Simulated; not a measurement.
# What other settings do to the phonons of Mg3TlN (built on the sites of a database entry of Ca3TlN), part 2 of 2

Aim: a phonon run on Mg3TlN (built on the sites of a database entry of Ca3TlN) at the usual settings, then tests of other inputs against it.

DFT LDA, scalar-relativistic, plane waves, PAW.

So far, highest frequency on the path or at a solved wavevector (cm⁻¹): step 3 (the dispersion) 457.

The structure was built from a prototype and need not be the compound's stable phase.

## Step 4: Test: a larger cell

The change under test: a larger cell. A larger cell should soften most modes. Against the base run the input also has a cap on SCF iterations.

input.yaml reads:

```yaml
crystal:
  lattice:
    - [4.5612720711, 0.0, 0.0]
    - [0.0, 4.5612720711, 0.0]
    - [0.0, 0.0, 4.5612720711]
  atoms:
    - { symbol: Mg, position: [0.5, 0.5, 0.0] }
    - { symbol: Mg, position: [0.5, 0.0, 0.5] }
    - { symbol: Mg, position: [0.0, 0.5, 0.5] }
    - { symbol: Tl, position: [0.0, 0.0, 0.0] }
    - { symbol: "N", position: [0.5, 0.5, 0.5] }
kpoints:
  mp_grid: { grid: [8, 8, 8] }
hamiltonian:
  xc: lda
scf:
  occupations: { method: methfessel_paxton, width: 0.15 }
  max_iter: 90
output:
  eigenvalues: true
phonons:
  method: dfpt
  qmesh: [2, 2, 2]
  temperatures: { t_max: 1000, t_step: 50 }
  qpath:
    path:
      - [[0.0, 0.0, 0.0], [0.0, 0.5, 0.0], [0.5, 0.5, 0.0], [0.0, 0.0, 0.0], [0.5, 0.5, 0.5], [0.0, 0.5, 0.0]]
      - [[0.5, 0.5, 0.5], [0.5, 0.5, 0.0]]
    npoints: 10
```

The run is started by

```
$ dft run input.yaml --threads 8 --pin off --max-ram 14336MiB --backend cpu --events-out ev --progress --plain --runs-dir out
```

Numbers of over 12 decimals in the logs are rounded to 6 here.

The program printed:

```text
[...]
Crystal: 5 atoms, lattice volume = 94.898 Å³
Basis set: ecut = 420 eV, 1863 PW (Γ), exchange–correlation on 64×64×64 points (8 copies of the dense FFT grid, shifted against one another)
Bands: 29, of which v1, the nominal top of the filled ones, is band 24 counted from 1 (23 counted from 0)
Symmetry: 48 space group operations
k-points: 35 of 512
[...]
SCF iter   1: F=—  HF=-17226.944815 eV  |F-HF|=—  |Δ(HF+E_count)|=         —  Δρ=8.11e-3  dr2=6.41e-2  ethr=1.77e-3  ⟨swp⟩=5.9  Hψ=4595  notcnv=0
[...]
SCF iter   9: F=-17226.921456 eV  HF=-17226.921456 eV  |F-HF|=3.64e-12  |Δ(HF+E_count)|=  1.82e-11  S|Δr|=    0.00e0  Δρ=3.72e-8  dr2=1.27e-12  ethr=1.00e-12  ⟨swp⟩=6.2  Hψ=4276  notcnv=0
SCF 1 converged in 9 iterations: F = -17226.921456 eV  dr2 = 1.27e-12
[...]
SCF iter   2: F=-17226.921456 eV  HF=-17226.921456 eV  |F-HF|=7.28e-12  |Δ(HF+E_count)|=   4.17e-8  S|Δr|=    0.00e0  Δρ=2.10e-8  dr2=3.66e-13  ethr=1.00e-12  ⟨swp⟩=6.1  Hψ=3831  notcnv=0
SCF 2 converged in 2 iterations: F = -17226.921456 eV  dr2 = 3.66e-13
[...]
SCF converged after 9 iterations
[...]
Free energy (F): -17226.921456 eV
[...]
Internal energy: -17226.923574 eV  (E = F + TS)
E sigma→0 (E₀):  -17226.921985 eV
Entropy (-TS):   0.002118 eV (0.424 meV/atom)
Fermi energy:    7.856359 eV
[...]
--- Band table (eV; the first three rows and the last of 35) ---
  k-point 0: bands = [... 20 lower, 4.4131, 4.4131, 8.9997, 8.9997, 8.9997, 9.0945, 9.0945, 9.7475, ... 1 higher]
  k-point 1: bands = [... 20 lower, 4.4631, 4.4631, 7.6887, 8.9178, 8.9178, 9.1941, 9.5867, 11.0052, ... 1 higher]
  k-point 2: bands = [... 20 lower, 4.5922, 4.5922, 6.4166, 8.6946, 8.6946, 9.4923, 10.2573, 12.5764, ... 1 higher]
  k-point 34: bands = [... 20 lower, 3.8821, 3.8821, 5.4745, 5.4745, 5.4745, 10.9788, 10.9788, 10.9788, ... 1 higher]
[...]
ASR residual: 3.050e-5 → 0.000e0 eV/Å²; symmetrization residual: 2.496e-6 eV/Å²
  ASR residual per site (eV/Å²): 1.02e-5 1.02e-5 1.02e-5 2.11e-5 3.05e-5
[...]
--- Phonons (arbitrary-q DFPT): 4 irreducible q on the 2×2×2 mesh ---
[...]
interpolated dispersion: 62 rows × 15 modes
[...]
```

It took 87 s on 8 threads of Arm Neoverse V2, shared host; peak memory 1.2 GiB; 11 min of CPU time.

The run finished. A setting was moved off its sound value on purpose, so it serves as a test and not as the result.

The fault put into the input: a cell 6 % too long on each side.

## Step 5: Test: response accuracy low

The change under test: response accuracy low. The key sets when the response loops end.

input.yaml, as its differences from that of step 4:

```diff
@@ -2,5 +2,5 @@
   lattice:
-    - [4.5612720711, 0.0, 0.0]
-    - [0.0, 4.5612720711, 0.0]
-    - [0.0, 0.0, 4.5612720711]
+    - [4.3030868595, 0.0, 0.0]
+    - [0.0, 4.3030868595, 0.0]
+    - [0.0, 0.0, 4.3030868595]
   atoms:
@@ -17,3 +17,2 @@
   occupations: { method: methfessel_paxton, width: 0.15 }
-  max_iter: 90
 output:
@@ -29 +28,2 @@
     npoints: 10
+  response_accuracy: low
```

The program printed:

```text
[...]
Crystal: 5 atoms, lattice volume = 79.678 Å³
Basis set: ecut = 420 eV, 1551 PW (Γ), exchange–correlation on 60×60×60 points (8 copies of the dense FFT grid, shifted against one another)
Bands: 29, of which v1, the nominal top of the filled ones, is band 24 counted from 1 (23 counted from 0)
Symmetry: 48 space group operations
k-points: 35 of 512
[...]
SCF iter   1: F=—  HF=-17227.469907 eV  |F-HF|=—  |Δ(HF+E_count)|=         —  Δρ=7.97e-3  dr2=3.37e-2  ethr=1.77e-3  ⟨swp⟩=5.8  Hψ=4486  notcnv=0
[...]
SCF iter   9: F=-17227.451086 eV  HF=-17227.451086 eV  |F-HF|=3.64e-12  |Δ(HF+E_count)|=  1.46e-11  S|Δr|=    0.00e0  Δρ=3.03e-8  dr2=5.09e-13  ethr=1.00e-12  ⟨swp⟩=6.2  Hψ=4319  notcnv=0
SCF 1 converged in 9 iterations: F = -17227.451086 eV  dr2 = 5.09e-13
[...]
SCF iter   3: F=-17227.451086 eV  HF=-17227.451086 eV  |F-HF|=7.28e-12  |Δ(HF+E_count)|=  7.28e-12  S|Δr|=    0.00e0  Δρ=1.18e-7  dr2=3.45e-12  ethr=1.00e-12  ⟨swp⟩=2.0  Hψ=1993  notcnv=0
SCF 2 converged in 3 iterations: F = -17227.451086 eV  dr2 = 3.45e-12
[...]
SCF converged after 9 iterations
[...]
Free energy (F): -17227.451086 eV
[...]
Internal energy: -17227.450470 eV  (E = F + TS)
E sigma→0 (E₀):  -17227.450932 eV
Entropy (-TS):   -0.000616 eV (-0.123 meV/atom)
Fermi energy:    9.877450 eV
[...]
--- Band table (eV; the first three rows and the last of 35) ---
  k-point 0: bands = [... 20 lower, 5.9767, 5.9767, 11.2368, 11.2368, 11.2368, 11.5143, 11.5143, 13.3838, ... 1 higher]
  k-point 1: bands = [... 20 lower, 6.0377, 6.0377, 9.9567, 11.1155, 11.1155, 11.6201, 12.3241, 14.3003, ... 1 higher]
  k-point 2: bands = [... 20 lower, 6.1962, 6.1962, 8.5592, 10.7972, 10.7972, 11.9351, 13.1626, 15.3425, ... 1 higher]
  k-point 34: bands = [... 20 lower, 5.4950, 5.4950, 7.0538, 7.0538, 7.0538, 13.7543, 13.7543, 13.7543, ... 1 higher]
[...]
ASR residual: 7.276e-5 → 0.000e0 eV/Å²; symmetrization residual: 4.018e-5 eV/Å²
  ASR residual per site (eV/Å²): 7.04e-5 7.04e-5 7.04e-5 7.28e-5 3.66e-5
[...]
--- Phonons (arbitrary-q DFPT): 4 irreducible q on the 2×2×2 mesh ---
[...]
interpolated dispersion: 62 rows × 15 modes
[...]
```

The job ended after 73 s (8 threads; peak memory 1 GiB; 9.2 min of CPU time).

Numbers from this step:

* sum-rule residual before enforcement: 7.28e-5 eV/Å²

Frequencies (cm⁻¹) solved at each irreducible wavevector; negative means imaginary. Frequencies by wavevector, by row:

| q in reciprocal lattice units | star | mode 1 | mode 2 | mode 3 | mode 4 | mode 13 | mode 14 | mode 15 |
| --- | --- | --- | --- | --- | --- | --- | --- | --- |
| 0 0 0 | 1 | 0 | 0 | 0 | 134.4 | 448.6 | 448.6 | 448.6 |
| 0 0 -0.5 | 3 | 68.9 | 68.9 | 82.7 | 156.7 | 389.5 | 447.3 | 447.3 |
| 0 -0.5 -0.5 | 3 | 67 | 67 | 77.7 | 130.3 | 388.4 | 388.4 | 457 |
| -0.5 -0.5 -0.5 | 1 | 72.8 | 72.8 | 72.8 | 135.8 | 382.7 | 382.7 | 423.4 |

Patterns of degenerate modes are one choice out of their space. The modes at Γ (shares of kinetic energy by element, %):

| mode | frequency (cm⁻¹) | symmetry | Mg % | Tl % | N % |
| --- | --- | --- | --- | --- | --- |
| 1 | 0.0 | acoustic | 25 | 70 | 5 |
| 2 | 0.0 | acoustic | 25 | 70 | 5 |
| 3 | 0.0 | acoustic | 25 | 70 | 5 |
| 4 | 134.4 | T1u | 59 | 29 | 12 |
| 5 | 134.4 | T1u | 59 | 29 | 12 |
| 6 | 134.4 | T1u | 59 | 29 | 12 |
| 7 | 204.3 | T2u | 100 | 0 | 0 |
| 8 | 204.3 | T2u | 100 | 0 | 0 |
| 9 | 204.3 | T2u | 100 | 0 | 0 |
| 10 | 298.3 | T1u | 84 | 0 | 16 |
| 11 | 298.3 | T1u | 84 | 0 | 16 |
| 12 | 298.3 | T1u | 84 | 0 | 16 |
| 13 | 448.6 | T1u | 33 | 0 | 67 |
| 14 | 448.6 | T1u | 33 | 0 | 67 |
| 15 | 448.6 | T1u | 33 | 0 | 67 |

With response accuracy low the modes on the same q mesh, paired by rank, move by less than 0.1 cm⁻¹.

## Step 6: Outcome

```json
{
 "highest optical mode at the zone centre (no LO-TO term), base": "449 cm⁻¹",
 "lowest optical zone-centre mode, base": "134 cm⁻¹",
 "highest optical mode at the zone centre (no LO-TO term), response accuracy low": "449 cm⁻¹",
 "lowest optical zone-centre mode, response accuracy low": "134 cm⁻¹"
}
```

Of the tests that ran, the largest move (169.7 cm⁻¹) comes with a larger cell. With a larger cell the modes on the same q mesh, paired by rank, move by up to 169.7 cm⁻¹, and the result is not to be trusted. With response accuracy low the modes on the same q mesh, paired by rank, move by less than 0.1 cm⁻¹. The q mesh stands for a supercell only 8.6 Å across, so branches between the solved wavevectors are rough. With no gap, or one that is small against the smearing, the frequencies hang on the k mesh and the smearing, most of all near Kohn anomalies. Spin-orbit coupling is left out, which can matter for the heavy elements here. A phonon run warned that its eigensolver left some bands unconverged in a pass. The starting cell was built on a prototype and not taken from a measurement, so the phase need not exist. These are harmonic frequencies at zero temperature: anharmonic shifts, linewidths and thermal expansion are left out.

[Logs are printed without paths, hosts, clocks, repeated set-up lines and the standing remarks that a program may print on its own settings, such as how far it seeks lower states.]

[Hosts, paths, dates, database ids (printed as entryN), source tags and the programs' standing remarks are cut or masked in the printed files.]
